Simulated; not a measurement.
# Thickness series of a NbN/GaN/TaC junction, part 5 of 6

Wanted: T(E), the conductance and its decay constant for NbN/GaN/TaC. The lower electrode is NbN rock salt(111), the upper one TaC rock salt(111); the barrier is GaN wurtzite(0001) (whole bilayers). In the first transport cell, after relaxation, the nearest pair of electrode and barrier is Nb–N at 2.51 Å, at a slant, at the lower face and C–Ga at 2.51 Å, at a slant, at the upper one. All share a net of side 3.125 Å, which strains the lower electrode by +0.0 %, the upper one by -1.4 % and the barrier by -2.9 %, against typed lattice constants near PBE's. The first steps treat the bulk electrodes alone.

PBE DFT, plane waves, PAW files (the session's first sound run).

So far, transmission at the Fermi level (a spin, zone mean): step 5 (transmission over a wide range of energy) 0.00943; step 6 (conductance on a fine mesh, atomic planes in the barrier 4, gap between the …) 0.171; step 7 (conductance, 38 atoms) 0.0127. Also channels of the lower lead: step 5 1.85; step 7 1.81.

## Step 8: Conductance, atomic planes in the barrier 12, gap between the electrodes 17.76 Å

Level of this step: PBE DFT, plane waves, PAW files; ballistic transmission by layer matching between semi-infinite leads.

System of this step: NbN/GaN/TaC. The cell holds 42 atoms: 8 Nb, 13 N, 6 Ga, 8 C and 7 Ta. Its edges and angles: a = 3.125 Å, b = 3.125 Å, c = 67.651 Å, α = 90.0°, β = 90.0°, γ = 120.0°. Regions: left electrode, 15 atoms (8 Nb and 7 N); barrier, 12 atoms (6 N and 6 Ga); right electrode, 15 atoms (8 C and 7 Ta). Vacuum lies along c.

Barrier layers are added or taken out in the middle, and the relaxed faces stay.

input.yaml

```yaml
crystal:
  lattice:
    - [3.125, 0.0, 0.0]
    - [-1.5625, 2.7063293868, 0.0]
    - [0.0, 0.0, 67.6513416949]
  atoms:
    - { symbol: Nb, position: [0.33333333, 0.66666667, 0.1034717099] }
    - { symbol: "N", position: [0.66666667, 0.33333333, 0.122340722] }
    - { symbol: Nb, position: [0.0, 0.0, 0.141209734] }
    - { symbol: "N", position: [0.33333333, 0.66666667, 0.1600787461] }
    - { symbol: Nb, position: [0.66666667, 0.33333333, 0.1789477582] }
    - { symbol: "N", position: [0.0, 0.0, 0.1978167703] }
    - { symbol: Nb, position: [0.33333333, 0.66666667, 0.2166857824] }
    - { symbol: "N", position: [0.66666667, 0.33333333, 0.2355547945] }
    - { symbol: Nb, position: [0.0, 0.0, 0.2544238066] }
    - { symbol: "N", position: [0.33333333, 0.66666667, 0.2732928187] }
    - { symbol: Nb, position: [0.66666667, 0.33333333, 0.2921618308] }
    - { symbol: "N", position: [0.0, 0.0, 0.3110308429] }
    - { symbol: Nb, position: [0.33333333, 0.66666667, 0.329899855] }
    - { symbol: "N", position: [0.66666667, 0.33333333, 0.3487688671] }
    - { symbol: Nb, position: [0.0, 0.0, 0.367019108] }
    - { symbol: "N", position: [0.33333333, 0.66666667, 0.3928060892] }
    - { symbol: Ga, position: [0.66666667, 0.33333333, 0.405164155] }
    - { symbol: "N", position: [0.66666667, 0.33333333, 0.4336836176] }
    - { symbol: Ga, position: [0.33333333, 0.66666667, 0.4446327734] }
    - { symbol: "N", position: [0.33333333, 0.66666667, 0.4730341781] }
    - { symbol: Ga, position: [0.66666667, 0.33333333, 0.4840260059] }
    - { symbol: "N", position: [0.66666667, 0.33333333, 0.512516335] }
    - { symbol: Ga, position: [0.33333333, 0.66666667, 0.5234654908] }
    - { symbol: "N", position: [0.33333333, 0.66666667, 0.5518668956] }
    - { symbol: Ga, position: [0.66666667, 0.33333333, 0.5628587233] }
    - { symbol: "N", position: [0.66666667, 0.33333333, 0.5913490525] }
    - { symbol: Ga, position: [0.33333333, 0.66666667, 0.6036732724] }
    - { symbol: C, position: [0.66666667, 0.33333333, 0.6295481546] }
    - { symbol: Ta, position: [0.0, 0.0, 0.6459962907] }
    - { symbol: C, position: [0.33333333, 0.66666667, 0.6652679829] }
    - { symbol: Ta, position: [0.66666667, 0.33333333, 0.6845396752] }
    - { symbol: C, position: [0.0, 0.0, 0.7038113675] }
    - { symbol: Ta, position: [0.33333333, 0.66666667, 0.7230830597] }
    - { symbol: C, position: [0.66666667, 0.33333333, 0.742354752] }
    - { symbol: Ta, position: [0.0, 0.0, 0.7616264443] }
    - { symbol: C, position: [0.33333333, 0.66666667, 0.7808981365] }
    - { symbol: Ta, position: [0.66666667, 0.33333333, 0.8001698288] }
    - { symbol: C, position: [0.0, 0.0, 0.8194415211] }
    - { symbol: Ta, position: [0.33333333, 0.66666667, 0.8387132133] }
    - { symbol: C, position: [0.66666667, 0.33333333, 0.8579849056] }
    - { symbol: Ta, position: [0.0, 0.0, 0.8772565979] }
    - { symbol: C, position: [0.33333333, 0.66666667, 0.8965282901] }
kpoints:
  mp_grid: { grid: [12, 12, 1] }
scf:
  occupations: { method: fermi_dirac, width: 0.1 }
  max_iter: 150
hamiltonian:
  xc: pbe
output:
  transmission:
    kmesh: [30, 30]
    e_range: [-0.26, 0.27]
    de: 0.0375
    leads: [[6, 8], [34, 36]]
```

Command:

```bash
> dft run input.yaml --threads 4 --pin off --max-ram 12288MiB --backend cpu --events-out ev --progress --plain --runs-dir out
```

Numbers of over 12 decimals in the logs are rounded to 6 here.

Output:

```text
[...]
Crystal: 42 atoms, lattice volume = 572.146 Å³
Basis set: ecut = 420 eV, 11111 PW (Γ)
Bands: 227, of which v1, the nominal top of the filled ones, is band 185 counted from 1 (184 counted from 0)
Symmetry: 6 space group operations
[...]
k-points: 19 of 144 (time reversal used)
[...]
channels       : 1.808889e0 a spin
[...]
slowest decay  : 0.0057 /Å at (0.2333, 0.1667)
[...]
filled         : 19.4 meV under the level at which it is neutral
    channels       : 1.246667e0 a spin
[...]
slowest decay  : 0.1404 /Å at (0.3333, 0.3000)
  junction   : crystal 0 to crystal 1, 17.34 to 51.40 Å
    transmission   : 1.095215e-2 a spin
[...]
resistance     : 1.4613e-1 Ω µm² beyond half of each lead's own
[key lines of the parts left out:]
SCF converged after 11 iterations
Free energy (F): -135660.831404 eV
Fermi energy:    13.103021 eV
```

Run time: 5 min. Hardware: 4 threads of Arm Neoverse V1, shared host; peak memory 3.8 GiB.

One spin. Table of transmission, zone mean by energy, zero at the Fermi level:

```tsv
energy (eV)	transmission, zone mean
-0.260	2.4e-4
-0.223	2.6e-4
-0.185	3.3e-4
-0.147	4.9e-4
-0.110	8.4e-4
-0.072	0.00181
-0.035	0.00519
0.003	0.0110
0.040	0.00740
0.077	0.0103
0.115	0.0145
0.152	0.0118
0.190	0.00663
0.228	0.00608
0.265	0.00654
```

G = 6.8e12 S/m² (1/G = 0.147 Ω µm²), 0.57 times the step before of this kind. The largest error estimate is 53 %, from the mesh across the current. In the worse lead the potential repeats within 19 meV, which the program lets pass, though it still puts 41 % of error on the junction's conductance through them.

## Step 9: Conductance on a fine mesh, atomic planes in the barrier 16, gap between the electrodes 23.09 Å

System of this step: NbN/GaN/TaC. The cell holds 46 atoms: 8 Nb, 15 N, 8 Ga, 8 C and 7 Ta. Its edges and angles: a = 3.125 Å, b = 3.125 Å, c = 72.984 Å, α = 90.0°, β = 90.0°, γ = 120.0°. Regions: left electrode, 15 atoms (8 Nb and 7 N); barrier, 16 atoms (8 N and 8 Ga); right electrode, 15 atoms (8 C and 7 Ta). Vacuum lies along c.

Barrier layers are added or taken out in the middle, and the relaxed faces stay.

input.yaml

```yaml
crystal:
  lattice:
    - [3.125, 0.0, 0.0]
    - [-1.5625, 2.7063293868, 0.0]
    - [0.0, 0.0, 72.9844807996]
  atoms:
    - { symbol: Nb, position: [0.33333333, 0.66666667, 0.0959108008] }
    - { symbol: "N", position: [0.66666667, 0.33333333, 0.113401012] }
    - { symbol: Nb, position: [0.0, 0.0, 0.1308912232] }
    - { symbol: "N", position: [0.33333333, 0.66666667, 0.1483814344] }
    - { symbol: Nb, position: [0.66666667, 0.33333333, 0.1658716457] }
    - { symbol: "N", position: [0.0, 0.0, 0.1833618569] }
    - { symbol: Nb, position: [0.33333333, 0.66666667, 0.2008520681] }
    - { symbol: "N", position: [0.66666667, 0.33333333, 0.2183422793] }
    - { symbol: Nb, position: [0.0, 0.0, 0.2358324905] }
    - { symbol: "N", position: [0.33333333, 0.66666667, 0.2533227017] }
    - { symbol: Nb, position: [0.66666667, 0.33333333, 0.2708129129] }
    - { symbol: "N", position: [0.0, 0.0, 0.2883031241] }
    - { symbol: Nb, position: [0.33333333, 0.66666667, 0.3057933354] }
    - { symbol: "N", position: [0.66666667, 0.33333333, 0.3232835466] }
    - { symbol: Nb, position: [0.0, 0.0, 0.3402002016] }
    - { symbol: "N", position: [0.33333333, 0.66666667, 0.3641028705] }
    - { symbol: Ga, position: [0.66666667, 0.33333333, 0.3755579048] }
    - { symbol: "N", position: [0.66666667, 0.33333333, 0.4019933865] }
    - { symbol: Ga, position: [0.33333333, 0.66666667, 0.4121424631] }
    - { symbol: "N", position: [0.33333333, 0.66666667, 0.4384685137] }
    - { symbol: Ga, position: [0.66666667, 0.33333333, 0.448657144] }
    - { symbol: "N", position: [0.66666667, 0.33333333, 0.4750656211] }
    - { symbol: Ga, position: [0.33333333, 0.66666667, 0.4852146977] }
    - { symbol: "N", position: [0.33333333, 0.66666667, 0.5115407483] }
    - { symbol: Ga, position: [0.66666667, 0.33333333, 0.5217293786] }
    - { symbol: "N", position: [0.66666667, 0.33333333, 0.5481378558] }
    - { symbol: Ga, position: [0.33333333, 0.66666667, 0.5582869323] }
    - { symbol: "N", position: [0.33333333, 0.66666667, 0.5846129829] }
    - { symbol: Ga, position: [0.66666667, 0.33333333, 0.5948016132] }
    - { symbol: "N", position: [0.66666667, 0.33333333, 0.6212100904] }
    - { symbol: Ga, position: [0.33333333, 0.66666667, 0.632633752] }
    - { symbol: C, position: [0.66666667, 0.33333333, 0.6566178988] }
    - { symbol: Ta, position: [0.0, 0.0, 0.6718641328] }
    - { symbol: C, position: [0.33333333, 0.66666667, 0.6897275994] }
    - { symbol: Ta, position: [0.66666667, 0.33333333, 0.7075910661] }
    - { symbol: C, position: [0.0, 0.0, 0.7254545327] }
    - { symbol: Ta, position: [0.33333333, 0.66666667, 0.7433179994] }
    - { symbol: C, position: [0.66666667, 0.33333333, 0.761181466] }
    - { symbol: Ta, position: [0.0, 0.0, 0.7790449327] }
    - { symbol: C, position: [0.33333333, 0.66666667, 0.7969083993] }
    - { symbol: Ta, position: [0.66666667, 0.33333333, 0.8147718659] }
    - { symbol: C, position: [0.0, 0.0, 0.8326353326] }
    - { symbol: Ta, position: [0.33333333, 0.66666667, 0.8504987992] }
    - { symbol: C, position: [0.66666667, 0.33333333, 0.8683622659] }
    - { symbol: Ta, position: [0.0, 0.0, 0.8862257325] }
    - { symbol: C, position: [0.33333333, 0.66666667, 0.9040891992] }
kpoints:
  mp_grid: { grid: [12, 12, 1] }
scf:
  occupations: { method: fermi_dirac, width: 0.1 }
  max_iter: 150
hamiltonian:
  xc: pbe
output:
  transmission:
    kmesh: [30, 30]
    e_range: [-0.26, 0.27]
    de: 0.0375
    leads: [[6, 8], [38, 40]]
```

Output:

```text
[...]
Crystal: 46 atoms, lattice volume = 617.250 Å³
Basis set: ecut = 420 eV, 11955 PW (Γ)
Bands: 249, of which v1, the nominal top of the filled ones, is band 203 counted from 1 (202 counted from 0)
Symmetry: 6 space group operations
[...]
k-points: 19 of 144 (time reversal used)
[...]
channels       : 1.808889e0 a spin
[...]
slowest decay  : 0.0061 /Å at (0.2667, 0.1667)
[...]
filled         : 19.3 meV under the level at which it is neutral
    channels       : 1.246667e0 a spin
[...]
slowest decay  : 0.1404 /Å at (0.3333, 0.3000)
  junction   : crystal 0 to crystal 1, 17.09 to 56.74 Å
    transmission   : 1.151520e-3 a spin
[...]
resistance     : 4.6337e-1 Ω µm² beyond half of each lead's own
[key lines of the parts left out:]
SCF converged after 12 iterations
Free energy (F): -143996.526195 eV
Fermi energy:    12.983779 eV
```

The job ended after 6.8 min (4 threads; peak memory 4.3 GiB).

G = 2.2e12 S/m² (1/G = 0.464 Ω µm²), 0.32 times the step before of this kind. The largest error estimate is 97 %, from the leads' potential steps. In the worse lead the potential repeats within 19 meV, which the program lets pass, though it still puts 97 % of error on the junction's conductance through them.

## Step 10: Comparing the runs

Times are for 4 threads of Arm Neoverse V1, shared host. The runs compared:

```tsv
no.	gap between the electrodes (Å)	junction conductance (S/m²)	resistance-area product beyond the leads (Ω um²)	time	memory (GiB)
1	7.09	1.56e14	0.005655	3.2 min	2.7
2	12.43	1.19e13	0.08297	4.1 min	3.2
3	17.76	6.81e12	0.1461	5 min	3.8
4	23.09	2.15e12	0.4634	6.8 min	4.3
```

The runs together. The transmission, zone mean by energy, zero at the Fermi level:

```tsv
energy (eV)	7.09	12.43	17.76	23.09
-0.260	0.130	0.00497	2.4e-4	3.5e-5
-0.223	0.140	0.00465	2.6e-4	6.7e-5
-0.185	0.145	0.00427	3.3e-4	1.6e-4
-0.147	0.141	0.00457	4.9e-4	5.6e-4
-0.110	0.143	0.00485	8.4e-4	0.00234
-0.072	0.151	0.0103	0.00181	0.00237
-0.035	0.164	0.00701	0.00519	0.00481
0.003	0.171	0.0127	0.0110	0.00115
0.040	0.179	0.0215	0.00740	0.00275
0.077	0.183	0.0183	0.0103	0.00293
0.115	0.200	0.0224	0.0145	0.00287
0.152	0.195	0.0234	0.0118	0.00142
0.190	0.210	0.0290	0.00663	0.00113
0.228	0.210	0.0327	0.00608	0.00116
0.265	0.220	0.0326	0.00654	0.00130
```

## Step 11: Decay with thickness

This step: Fit of the logarithm of the conductance against the barrier's thickness, from PBE DFT, plane waves, PAW files.

No new run: the logarithm is fitted against the thickness.

This step gave:

```yaml
decay_constant_of_the_conductance: 0.25 Å⁻¹
r_m_s_misfit_of_ln_g: 0.46
```

From the end points alone, β = ln(1.56e+14 / 2.15e+12) / 16.00 Å = 4.28 / 16.00 Å = 0.27 Å⁻¹. One end point carries an error estimate of 97 %; a factor of 2.0 on it would move β by 0.04 Å⁻¹.

## Step 12: The same cell, other settings, 38 atoms

This step: PBE DFT, plane waves, PAW files; ballistic transmission by layer matching between semi-infinite leads; changed: output.transmission.kpoints = null, output.transmission.kmesh = [8, 8, 1].

System of this step: NbN/GaN/TaC. The cell holds 38 atoms: 8 Nb, 11 N, 4 Ga, 8 C and 7 Ta. Its edges and angles: a = 3.125 Å, b = 3.125 Å, c = 62.318 Å, α = 90.0°, β = 90.0°, γ = 120.0°. Regions: left electrode, 15 atoms (8 Nb and 7 N); barrier, 8 atoms (4 N and 4 Ga); right electrode, 15 atoms (8 C and 7 Ta). Vacuum lies along c.

The setting was drawn as a possible misstep, on purpose. Where the input is shown as a difference, that is against the step before, not the twin.

input.yaml

```yaml
crystal:
  lattice:
    - [3.125, 0.0, 0.0]
    - [-1.5625, 2.7063293868, 0.0]
    - [0.0, 0.0, 62.3182025902]
  atoms:
    - { symbol: Nb, position: [0.33333333, 0.66666667, 0.1123267313] }
    - { symbol: "N", position: [0.66666667, 0.33333333, 0.1328105375] }
    - { symbol: Nb, position: [0.0, 0.0, 0.1532943437] }
    - { symbol: "N", position: [0.33333333, 0.66666667, 0.1737781499] }
    - { symbol: Nb, position: [0.66666667, 0.33333333, 0.1942619561] }
    - { symbol: "N", position: [0.0, 0.0, 0.2147457623] }
    - { symbol: Nb, position: [0.33333333, 0.66666667, 0.2352295685] }
    - { symbol: "N", position: [0.66666667, 0.33333333, 0.2557133747] }
    - { symbol: Nb, position: [0.0, 0.0, 0.2761971809] }
    - { symbol: "N", position: [0.33333333, 0.66666667, 0.2966809871] }
    - { symbol: Nb, position: [0.66666667, 0.33333333, 0.3171647933] }
    - { symbol: "N", position: [0.0, 0.0, 0.3376485995] }
    - { symbol: Nb, position: [0.33333333, 0.66666667, 0.3581324057] }
    - { symbol: "N", position: [0.66666667, 0.33333333, 0.3786162119] }
    - { symbol: Nb, position: [0.0, 0.0, 0.398428293] }
    - { symbol: "N", position: [0.33333333, 0.66666667, 0.4264221023] }
    - { symbol: Ga, position: [0.66666667, 0.33333333, 0.4398377609] }
    - { symbol: "N", position: [0.66666667, 0.33333333, 0.470797895] }
    - { symbol: Ga, position: [0.33333333, 0.66666667, 0.4826840703] }
    - { symbol: "N", position: [0.33333333, 0.66666667, 0.5135160433] }
    - { symbol: Ga, position: [0.66666667, 0.33333333, 0.5254485423] }
    - { symbol: "N", position: [0.66666667, 0.33333333, 0.5563770498] }
    - { symbol: Ga, position: [0.33333333, 0.66666667, 0.569755966] }
    - { symbol: C, position: [0.66666667, 0.33333333, 0.5978451988] }
    - { symbol: Ta, position: [0.0, 0.0, 0.6157009524] }
    - { symbol: C, position: [0.33333333, 0.66666667, 0.6366218998] }
    - { symbol: Ta, position: [0.66666667, 0.33333333, 0.6575428472] }
    - { symbol: C, position: [0.0, 0.0, 0.6784637946] }
    - { symbol: Ta, position: [0.33333333, 0.66666667, 0.699384742] }
    - { symbol: C, position: [0.66666667, 0.33333333, 0.7203056894] }
    - { symbol: Ta, position: [0.0, 0.0, 0.7412266368] }
    - { symbol: C, position: [0.33333333, 0.66666667, 0.7621475842] }
    - { symbol: Ta, position: [0.66666667, 0.33333333, 0.7830685316] }
    - { symbol: C, position: [0.0, 0.0, 0.803989479] }
    - { symbol: Ta, position: [0.33333333, 0.66666667, 0.8249104264] }
    - { symbol: C, position: [0.66666667, 0.33333333, 0.8458313739] }
    - { symbol: Ta, position: [0.0, 0.0, 0.8667523213] }
    - { symbol: C, position: [0.33333333, 0.66666667, 0.8876732687] }
kpoints:
  mp_grid: { grid: [12, 12, 1] }
scf:
  occupations: { method: fermi_dirac, width: 0.1 }
  max_iter: 150
hamiltonian:
  xc: pbe
output:
  transmission:
    kmesh: [8, 8, 1]
    e_range: [-2.5, 2.5]
    de: 0.1
    leads: [[6, 8], [30, 32]]
  dos: { projected: true, e_range: [-6, 5], de: 0.05 }
  write_potential: true
  write_density: true
  volumetric_format: npy
```

Output:

```text
Error: YAML parse error: error: line 54 column 5: invalid length 3, expected a tuple of size 2
  --> <input>:54:5
   |
52 | output:
53 |   transmission:
54 |     kmesh: [8, 8, 1]
   |     ^ invalid length 3, expected a tuple of size 2
55 |     e_range: [-2.5, 2.5]
56 |     de: 0.1
   |
```

Elapsed: 0.03 s, on 4 threads; peak memory 0.022 GiB.

The input was rejected at the start.

The program's message: “Error: YAML parse error: error: line 54 column 5: invalid length 3, expected a tuple of size 2”

The change that led to it: output.transmission.kmesh = [8, 8, 1].

[end of part 5 of 6]

[Logs are printed without paths, hosts, clocks, repeated set-up lines and the standing remarks that a program may print on its own settings, such as how far it seeks lower states.]

[Hosts, paths, dates, database ids (printed as entryN), source tags and the programs' standing remarks are cut or masked in the printed files.]
